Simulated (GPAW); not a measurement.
# 2H-MoOS monolayer in an electric field

How does 2H-MoOS monolayer screen a perpendicular field?

Program: GPAW 26.7.0. Level of theory: GPAW, PAW setups; layer in a repeated cell with vacuum, relaxation of atoms and in-plane cell, in the first sound run; inputs show where later runs differ. Results are calculated unless marked as measured.

## (1) The starting structure

The cell holds 3 atoms: 1 S, 1 Mo and 1 O. Its edges and angles: a = 3.004 Å, b = 3.004 Å, c = 20.862 Å, α = 90.0°, β = 90.0°, γ = 120.0°. Vacuum lies along c.

## (2) Relaxing the atoms

The atoms are relaxed first, since the surface dipole, and with it the work function, follows the positions of the outer layers.

Contents of run.py:

```python
import json
import numpy as np
from ase import Atoms
from ase.filters import FrechetCellFilter
from ase.optimize import BFGS
from gpaw import GPAW, PW

slab = Atoms(
    ['S', 'Mo', 'O'],
    positions=[
        [-0.00000, 1.73427, 9.00000],
        [0.00000, 0.00000, 10.73903],
        [-0.00000, 1.73427, 11.86182]],
    cell=[[3.00385, 0.0, 0.0], [-1.50193, 2.60141, 0.0], [0.0, 0.0, 20.8618]],
    pbc=[True, True, True])

slab.calc = GPAW(mode=PW(600), xc='PBE', kpts={'size': (12, 12, 1), 'gamma': True},
                 occupations={'name': 'fermi-dirac', 'width': 0.05}, nbands='160%',
                 convergence={'density': 1e-05}, maxiter=200,
                 symmetry={'tolerance': 1e-3}, txt='slab.txt')
result = {}
# The in-plane cell is free; stress needs a cell that repeats along all three vectors
path = []
opt = BFGS(FrechetCellFilter(slab, mask=[1, 1, 0, 0, 0, 1]), maxstep=0.2)
opt.attach(lambda: path.append((slab.get_potential_energy(), slab.positions.tolist(), slab.get_forces().tolist())))
result['relaxed'] = bool(opt.run(fmax=0.02, steps=45))
result['path'] = path
result['cell'] = slab.cell.tolist()
print('in-plane lattice', slab.cell.cellpar().round(4)[[0, 1, 5]])
energy = slab.get_potential_energy()
fermi = slab.calc.get_fermi_level()
v = slab.calc.get_electrostatic_potential().mean((0, 1)) - fermi
n = slab.calc.get_pseudo_density().mean((0, 1))
L = slab.cell[2, 2]
z = np.arange(len(v)) * L / len(v)
low, high = slab.positions[:, 2].min(), slab.positions[:, 2].max()
below, above = np.interp([low - 6.8, high + 6.8], z, v)
slopes = [np.interp(x, z, np.gradient(v, z)) for x in (low - 6.8, high + 6.8)]
eps = np.array([[slab.calc.get_eigenvalues(k, s) for k in range(len(slab.calc.get_ibz_k_points()))]
                for s in range(slab.calc.get_number_of_spins())]) - fermi
top, bottom = eps[eps < 0].max(), eps[eps > 0].min()
dipole = slab.get_dipole_moment()[2]
print(f'energy {energy:.4f} eV, Fermi level {fermi:.4f} eV, dipole {dipole:.5f} e A')
print(f'potential 6.8 A off the faces, from the Fermi level: lower {below:.4f} eV, upper {above:.4f} eV')
print(f'slope of the potential there: lower {slopes[0]:.5f}, upper {slopes[1]:.5f} eV/A')
print(f'nearest levels on the mesh: {top:.4f} and {bottom:.4f} eV')
print('magnetic moment', round(slab.get_magnetic_moment(), 3))
result.update(energy=energy, fermi=fermi, dipole=dipole, below=below, above=above, slopes=slopes, edges=[top, bottom],
              z=z.tolist(), v=v.tolist(), n=n.tolist(), positions=slab.positions.tolist(),
              forces=slab.get_forces(apply_constraint=False).tolist(), moments=slab.get_magnetic_moments().tolist())
json.dump(result, open('result.json', 'w'))
```

Command:

```bash
> OMP_NUM_THREADS=1 OPENBLAS_NUM_THREADS=1 python run.py
```

The program printed:

```text
Step          Energy          fmax
BFGS:    0      -24.296398        2.016839
BFGS:    1      -24.374424        0.971177
BFGS:    2      -24.396232        0.396748
BFGS:    3      -24.398533        0.219873
BFGS:    4      -24.398785        0.007254
in-plane lattice [  2.9827   2.9827 120.0001]
energy -24.3988 eV, Fermi level -1.4816 eV, dipole -0.09815 e A
potential 6.8 A off the faces, from the Fermi level: lower 5.0017 eV, upper 5.4955 eV
slope of the potential there: lower -0.11044, upper -0.11040 eV/A
nearest levels on the mesh: -0.5802 and 0.5991 eV
magnetic moment 0.0
```

Elapsed: 5 min, on 1 thread of Intel Xeon Platinum 8259CL at 2.50GHz (Skylake/Cascade Lake), shared host; peak memory 0.31 GiB.

This run has no spin polarisation, although Mo can carry a moment.

Numbers from this step:

| Item | Value |
| --- | --- |
| dipole along the normal | -0.09815 e·Å |
| levels nearest the Fermi level on the mesh | -0.5802, 0.5991 eV from the Fermi level |

Electrostatic potential energy of an electron (without an applied field's), less the Fermi level, planar mean against z:

| z (Å) | electrostatic potential energy of an electron (without an applied field's), less the Fermi level, planar mean (eV) |
| --- | --- |
| 0.0 | 5.25 |
| 0.5 | 5.20 |
| 1.0 | 5.14 |
| 1.5 | 5.09 |
| 2.0 | 5.03 |
| 2.5 | 4.97 |
| 3.0 | 4.92 |
| 3.5 | 4.86 |
| 4.0 | 4.81 |
| 4.5 | 4.75 |
| 5.0 | 4.70 |
| 5.5 | 4.64 |
| 6.0 | 4.58 |
| 6.5 | 4.51 |
| 7.0 | 4.39 |
| 7.5 | 4.01 |
| 8.0 | 2.35 |
| 8.5 | -5.15 |
| 9.0 | -22.4 |
| 9.5 | -10.8 |
| 10.0 | -9.09 |
| 10.5 | -24.4 |
| 11.0 | -20.8 |
| 11.5 | -9.69 |
| 12.0 | -8.11 |
| 12.5 | 3.71 |
| 13.0 | 5.74 |
| 13.5 | 6.00 |
| 14.0 | 6.00 |
| 14.5 | 5.95 |
| 15.0 | 5.90 |
| 15.5 | 5.84 |
| 16.0 | 5.79 |
| 16.5 | 5.73 |
| 17.0 | 5.68 |
| 17.5 | 5.62 |
| 18.0 | 5.57 |
| 18.5 | 5.51 |
| 19.0 | 5.46 |
| 19.5 | 5.40 |
| 20.0 | 5.35 |
| 20.5 | 5.29 |

Pseudo valence density, planar mean against z:

| z (Å) | pseudo valence density, planar mean (e/Å³) |
| --- | --- |
| 5.5 | 4.2e-5 |
| 6.0 | 2.0e-4 |
| 6.5 | 9.6e-4 |
| 7.0 | 0.00472 |
| 7.5 | 0.0235 |
| 8.0 | 0.112 |
| 8.5 | 0.373 |
| 9.0 | 0.437 |
| 9.5 | 0.558 |
| 10.0 | 0.566 |
| 10.5 | 1.49 |
| 11.0 | 1.25 |
| 11.5 | 0.806 |
| 12.0 | 0.861 |
| 12.5 | 0.206 |
| 13.0 | 0.0297 |
| 13.5 | 0.00448 |
| 14.0 | 7.3e-4 |
| 14.5 | 1.3e-4 |

The relaxation lowered the energy of the cell by 0.102 eV (energies extrapolated to zero smearing; the optimiser's log prints free energies). The largest force left on a free atom is 0.0059 eV/Å.

## (3) The slab's potential

With the geometry fixed, the planar mean of the potential gives the vacuum level on each side.

This step: GPAW, PAW setups; slab in vacuum (GPAW 26.7.0).

The cell differs from the one that the last finished run ended in (c 20.862 → 20.789 Å).

Changes to run.py since step 2:

```diff
@@ -3,4 +3,2 @@
 from ase import Atoms
-from ase.filters import FrechetCellFilter
-from ase.optimize import BFGS
 from gpaw import GPAW, PW
@@ -10,21 +8,14 @@
     positions=[
-        [-0.00000, 1.73427, 9.00000],
-        [0.00000, 0.00000, 10.73903],
-        [-0.00000, 1.73427, 11.86182]],
-    cell=[[3.00385, 0.0, 0.0], [-1.50193, 2.60141, 0.0], [0.0, 0.0, 20.8618]],
-    pbc=[True, True, True])
+        [-0.00000, 1.72208, 9.00000],
+        [0.00000, -0.00000, 10.63589],
+        [-0.00000, 1.72208, 11.78889]],
+    cell=[[2.98274, -0.0, 0.0], [-1.49137, 2.58313, 0.0], [0.0, 0.0, 20.7889]],
+    pbc=[True, True, False])
 
-slab.calc = GPAW(mode=PW(600), xc='PBE', kpts={'size': (12, 12, 1), 'gamma': True},
+slab.calc = GPAW(mode=PW(500), xc='PBE', kpts={'size': (12, 12, 1), 'gamma': True},
                  occupations={'name': 'fermi-dirac', 'width': 0.05}, nbands='160%',
                  convergence={'density': 1e-05}, maxiter=200,
+                 poissonsolver={'dipolelayer': 'xy'},
                  symmetry={'tolerance': 1e-3}, txt='slab.txt')
 result = {}
-# The in-plane cell is free; stress needs a cell that repeats along all three vectors
-path = []
-opt = BFGS(FrechetCellFilter(slab, mask=[1, 1, 0, 0, 0, 1]), maxstep=0.2)
-opt.attach(lambda: path.append((slab.get_potential_energy(), slab.positions.tolist(), slab.get_forces().tolist())))
-result['relaxed'] = bool(opt.run(fmax=0.02, steps=45))
-result['path'] = path
-result['cell'] = slab.cell.tolist()
-print('in-plane lattice', slab.cell.cellpar().round(4)[[0, 1, 5]])
 energy = slab.get_potential_energy()
```

The program printed:

```text
energy -24.0488 eV, Fermi level -1.4852 eV, dipole -0.07760 e A
potential 6.8 A off the faces, from the Fermi level: lower 4.3630 eV, upper 6.1825 eV
slope of the potential there: lower -0.00074, upper 0.00055 eV/A
nearest levels on the mesh: -0.5777 and 0.5958 eV
magnetic moment 0.0
```

Run time: 39 s. Hardware: 1 thread; peak memory 0.22 GiB.

This step gave:

| Property | Result |
| --- | --- |
| dipole along the normal | -0.07760 e·Å |
| levels nearest the Fermi level on the mesh | -0.5777, 0.5958 eV from the Fermi level |
| upper work function | 6.183 eV |
| lower work function | 4.363 eV |
| upper ionisation energy | 6.760 eV |

Electrostatic potential energy of an electron (without an applied field's), less the Fermi level, planar mean against z:

| z (Å) | electrostatic potential energy of an electron (without an applied field's), less the Fermi level, planar mean (eV) |
| --- | --- |
| 0.0 | 5.27 |
| 0.5 | 4.36 |
| 1.0 | 4.36 |
| 1.5 | 4.36 |
| 2.0 | 4.36 |
| 2.5 | 4.36 |
| 3.0 | 4.36 |
| 3.5 | 4.36 |
| 4.0 | 4.36 |
| 4.5 | 4.36 |
| 5.0 | 4.36 |
| 5.5 | 4.36 |
| 6.0 | 4.36 |
| 6.5 | 4.34 |
| 7.0 | 4.26 |
| 7.5 | 3.86 |
| 8.0 | 1.89 |
| 8.5 | -6.90 |
| 9.0 | -22.8 |
| 9.5 | -9.46 |
| 10.0 | -10.4 |
| 10.5 | -25.7 |
| 11.0 | -18.9 |
| 11.5 | -9.99 |
| 12.0 | -6.07 |
| 12.5 | 4.23 |
| 13.0 | 5.89 |
| 13.5 | 6.13 |
| 14.0 | 6.17 |
| 14.5 | 6.18 |
| 15.0 | 6.18 |
| 15.5 | 6.18 |
| 16.0 | 6.18 |
| 16.5 | 6.18 |
| 17.0 | 6.18 |
| 17.5 | 6.18 |
| 18.0 | 6.18 |
| 18.5 | 6.18 |
| 19.0 | 6.18 |
| 19.5 | 6.18 |
| 20.0 | 6.18 |
| 20.5 | 5.97 |

The pseudo valence density, planar mean by z:

z (Å), pseudo valence density, planar mean (e/Å³) and a bar:
```
     0.00       0.00 
     0.58       0.00 
     1.15       0.00 
     1.73       0.00 
     2.31       0.00 
     2.69       0.00 
     3.27       0.00 
     3.85       0.00 
     4.43       0.00 
     5.00       0.00 
     5.58       0.00 
     6.16       0.00 
     6.74       0.00 
     7.31       0.02 
     7.70       0.05 #
     8.28       0.27 #####
     8.85       0.44 #######
     9.43       0.56 #########
    10.01       0.59 ##########
    10.59       1.80 ##############################
    11.16       0.80 #############
    11.74       0.98 ################
    12.32       0.32 #####
    12.90       0.03 #
    13.28       0.01 
    13.86       0.00 
    14.44       0.00 
    15.01       0.00 
    15.59       0.00 
    16.17       0.00 
    16.75       0.00 
    17.32       0.00 
    17.90       0.00 
    18.29       0.00 
    18.86       0.00 
    19.44       0.00 
    20.02       0.00 
    20.60       0.00
```

The layer is gapped, so the Fermi level lies somewhere inside the gap, set by smearing and numerics, and these work functions are no property of the material; the band edges below the vacuum level are. The potential is flat to 7.4e-4 eV/Å where it is read, so the vacuum is wide enough.

## (4) In a field

A uniform field along the normal polarises the slab; the atoms stay fixed, so this is the electronic response alone.

Changes to run.py since step 3:

```diff
@@ -4,2 +4,3 @@
 from gpaw import GPAW, PW
+from gpaw.external import ConstantElectricField
 
@@ -18,2 +19,3 @@
                  poissonsolver={'dipolelayer': 'xy'},
+                 external=ConstantElectricField(-0.2, [0, 0, 1]),
                  symmetry={'tolerance': 1e-3}, txt='slab.txt')
```

The program printed:

```text
energy -24.0679 eV, Fermi level -1.4514 eV, dipole -0.11405 e A
potential 6.8 A off the faces, from the Fermi level: lower 3.8882 eV, upper 6.5673 eV
slope of the potential there: lower -0.00074, upper 0.00055 eV/A
nearest levels on the mesh: -0.5841 and 0.6017 eV
magnetic moment 0.0
```

Run time: 2.1 min. Hardware: 1 thread; peak memory 0.39 GiB.

This step gave:

| Item | Value |
| --- | --- |
| dipole along the normal | -0.1141 e·Å |
| levels nearest the Fermi level on the mesh | -0.5841, 0.6017 eV from the Fermi level |
| potential below the slab, the applied field's own ramp left out | 3.888 eV from the Fermi level |
| potential above the slab, the applied field's own ramp left out | 6.567 eV from the Fermi level |

The electrostatic potential energy of an electron (without an applied field's), less the Fermi level, planar mean by z:

z (Å), electrostatic potential energy of an electron (without an applied field's), less the Fermi level, planar mean (eV) and a bar from the least value:
```
      0.0        5.2 #############################
      0.5        3.9 ############################
      1.0        3.9 ############################
      1.5        3.9 ############################
      2.0        3.9 ############################
      2.5        3.9 ############################
      3.0        3.9 ############################
      3.5        3.9 ############################
      4.0        3.9 ############################
      4.5        3.9 ############################
      5.0        3.9 ############################
      5.5        3.9 ############################
      6.0        3.9 ############################
      6.5        3.9 ###########################
      7.0        3.8 ###########################
      7.5        3.4 ###########################
      8.0        1.5 #########################
      8.5       -7.3 #################
      9.0      -23.1 ##
      9.5       -9.6 ###############
     10.0      -10.4 ##############
     10.5      -25.7 
     11.0      -18.7 ######
     11.5       -9.8 ###############
     12.0       -5.8 ###################
     12.5        4.6 ############################
     13.0        6.3 ##############################
     13.5        6.5 ##############################
     14.0        6.6 ##############################
     14.5        6.6 ##############################
     15.0        6.6 ##############################
     15.5        6.6 ##############################
     16.0        6.6 ##############################
     16.5        6.6 ##############################
     17.0        6.6 ##############################
     17.5        6.6 ##############################
     18.0        6.6 ##############################
     18.5        6.6 ##############################
     19.0        6.6 ##############################
     19.5        6.6 ##############################
     20.0        6.6 ##############################
     20.5        6.3 ##############################
```

The dipole is now -0.114 e Å, against -0.078 in the run without a field.

## (5) Field on

Changes to run.py since step 4:

```diff
@@ -19,3 +19,3 @@
                  poissonsolver={'dipolelayer': 'xy'},
-                 external=ConstantElectricField(-0.2, [0, 0, 1]),
+                 external=ConstantElectricField(-0.1, [0, 0, 1]),
                  symmetry={'tolerance': 1e-3}, txt='slab.txt')
```

The program printed:

```text
energy -24.0575 eV, Fermi level -1.4680 eV, dipole -0.09576 e A
potential 6.8 A off the faces, from the Fermi level: lower 4.1251 eV, upper 6.3746 eV
slope of the potential there: lower -0.00074, upper 0.00055 eV/A
nearest levels on the mesh: -0.5809 and 0.5987 eV
magnetic moment 0.0
```

Wall time 2.3 min (1 thread); peak memory 0.39 GiB.

Numbers from this step:

```
dipole along the normal                                         : -0.09576 e·Å
levels nearest the Fermi level on the mesh                      : -0.5809, 0.5987 eV from the Fermi level
potential below the slab, the applied field's own ramp left out : 4.125 eV from the Fermi level
potential above the slab, the applied field's own ramp left out : 6.375 eV from the Fermi level
```

Electrostatic potential energy of an electron (without an applied field's), less the Fermi level, planar mean against z:

```csv
z (Å),"electrostatic potential energy of an electron (without an applied field's), less the Fermi level, planar mean (eV)"
0.0,5.25
0.5,4.13
1.0,4.13
1.5,4.13
2.0,4.13
2.5,4.13
3.0,4.12
3.5,4.12
4.0,4.12
4.5,4.12
5.0,4.12
5.5,4.12
6.0,4.12
6.5,4.10
7.0,4.02
7.5,3.63
8.0,1.68
8.5,-7.08
9.0,-23.0
9.5,-9.54
10.0,-10.4
10.5,-25.7
11.0,-18.8
11.5,-9.88
12.0,-5.93
12.5,4.41
13.0,6.07
13.5,6.32
14.0,6.36
14.5,6.37
15.0,6.37
15.5,6.37
16.0,6.37
16.5,6.37
17.0,6.37
17.5,6.37
18.0,6.37
18.5,6.37
19.0,6.37
19.5,6.37
20.0,6.37
20.5,6.12
```

The dipole is now -0.0958 e Å, against -0.078 in the run without a field.

## (6) Field on

Changes to run.py since step 5:

```diff
@@ -19,3 +19,3 @@
                  poissonsolver={'dipolelayer': 'xy'},
-                 external=ConstantElectricField(-0.1, [0, 0, 1]),
+                 external=ConstantElectricField(-0.05, [0, 0, 1]),
                  symmetry={'tolerance': 1e-3}, txt='slab.txt')
```

The program printed:

```text
energy -24.0529 eV, Fermi level -1.4765 eV, dipole -0.08661 e A
potential 6.8 A off the faces, from the Fermi level: lower 4.2440 eV, upper 6.2784 eV
slope of the potential there: lower -0.00074, upper 0.00055 eV/A
nearest levels on the mesh: -0.5793 and 0.5972 eV
magnetic moment 0.0
```

Run time: 2.3 min. Hardware: 1 thread; peak memory 0.39 GiB.

Electrostatic potential energy of an electron (without an applied field's), less the Fermi level, planar mean against z:

| z (Å) | electrostatic potential energy of an electron (without an applied field's), less the Fermi level, planar mean (eV) |
| --- | --- |
| 0.0 | 5.26 |
| 0.5 | 4.24 |
| 1.0 | 4.24 |
| 1.5 | 4.24 |
| 2.0 | 4.24 |
| 2.5 | 4.24 |
| 3.0 | 4.24 |
| 3.5 | 4.24 |
| 4.0 | 4.24 |
| 4.5 | 4.24 |
| 5.0 | 4.24 |
| 5.5 | 4.24 |
| 6.0 | 4.24 |
| 6.5 | 4.22 |
| 7.0 | 4.14 |
| 7.5 | 3.75 |
| 8.0 | 1.79 |
| 8.5 | -6.99 |
| 9.0 | -22.9 |
| 9.5 | -9.50 |
| 10.0 | -10.4 |
| 10.5 | -25.7 |
| 11.0 | -18.8 |
| 11.5 | -9.93 |
| 12.0 | -6.00 |
| 12.5 | 4.32 |
| 13.0 | 5.98 |
| 13.5 | 6.23 |
| 14.0 | 6.27 |
| 14.5 | 6.27 |
| 15.0 | 6.28 |
| 15.5 | 6.28 |
| 16.0 | 6.28 |
| 16.5 | 6.28 |
| 17.0 | 6.28 |
| 17.5 | 6.28 |
| 18.0 | 6.28 |
| 18.5 | 6.28 |
| 19.0 | 6.28 |
| 19.5 | 6.28 |
| 20.0 | 6.28 |
| 20.5 | 6.04 |

## (7) Field on

Changes to run.py since step 6:

```diff
@@ -19,3 +19,3 @@
                  poissonsolver={'dipolelayer': 'xy'},
-                 external=ConstantElectricField(-0.05, [0, 0, 1]),
+                 external=ConstantElectricField(0.05, [0, 0, 1]),
                  symmetry={'tolerance': 1e-3}, txt='slab.txt')
```

The program printed:

```text
energy -24.0451 eV, Fermi level -1.4940 eV, dipole -0.06829 e A
potential 6.8 A off the faces, from the Fermi level: lower 4.4824 eV, upper 6.0867 eV
slope of the potential there: lower -0.00074, upper 0.00055 eV/A
nearest levels on the mesh: -0.5761 and 0.5943 eV
magnetic moment 0.0
```

Elapsed: 2.4 min, on 1 thread; peak memory 0.39 GiB.

## (8) In a field

Changes to run.py since step 7:

```diff
@@ -19,3 +19,3 @@
                  poissonsolver={'dipolelayer': 'xy'},
-                 external=ConstantElectricField(0.05, [0, 0, 1]),
+                 external=ConstantElectricField(0.1, [0, 0, 1]),
                  symmetry={'tolerance': 1e-3}, txt='slab.txt')
```

The program printed:

```text
energy -24.0420 eV, Fermi level -1.5030 eV, dipole -0.05912 e A
potential 6.8 A off the faces, from the Fermi level: lower 4.6021 eV, upper 5.9910 eV
slope of the potential there: lower -0.00074, upper 0.00055 eV/A
nearest levels on the mesh: -0.5745 and 0.5928 eV
magnetic moment 0.0
```

It took 2.4 min on 1 thread; peak memory 0.39 GiB.

The dipole is now -0.0591 e Å, against -0.078 in the run without a field.

## (9) Field on

Changes to run.py since step 8:

```diff
@@ -19,3 +19,3 @@
                  poissonsolver={'dipolelayer': 'xy'},
-                 external=ConstantElectricField(0.1, [0, 0, 1]),
+                 external=ConstantElectricField(0.2, [0, 0, 1]),
                  symmetry={'tolerance': 1e-3}, txt='slab.txt')
```

The program printed:

```text
energy -24.0370 eV, Fermi level -1.5215 eV, dipole -0.04076 e A
potential 6.8 A off the faces, from the Fermi level: lower 4.8423 eV, upper 5.8001 eV
slope of the potential there: lower -0.00074, upper 0.00055 eV/A
nearest levels on the mesh: -0.5714 and 0.5898 eV
magnetic moment 0.0
```

The job ended after 2.2 min (1 thread; peak memory 0.39 GiB).

The dipole is now -0.0408 e Å, against -0.078 in the run without a field.

(Continued in part 2 of 2.)

[Logs are printed without paths, hosts, clocks, repeated set-up lines and the standing remarks that a program may print on its own settings, such as how far it seeks lower states.]

[Hosts, paths, dates, database ids (printed as entryN), source tags and the programs' standing remarks are cut or masked in the printed files.]
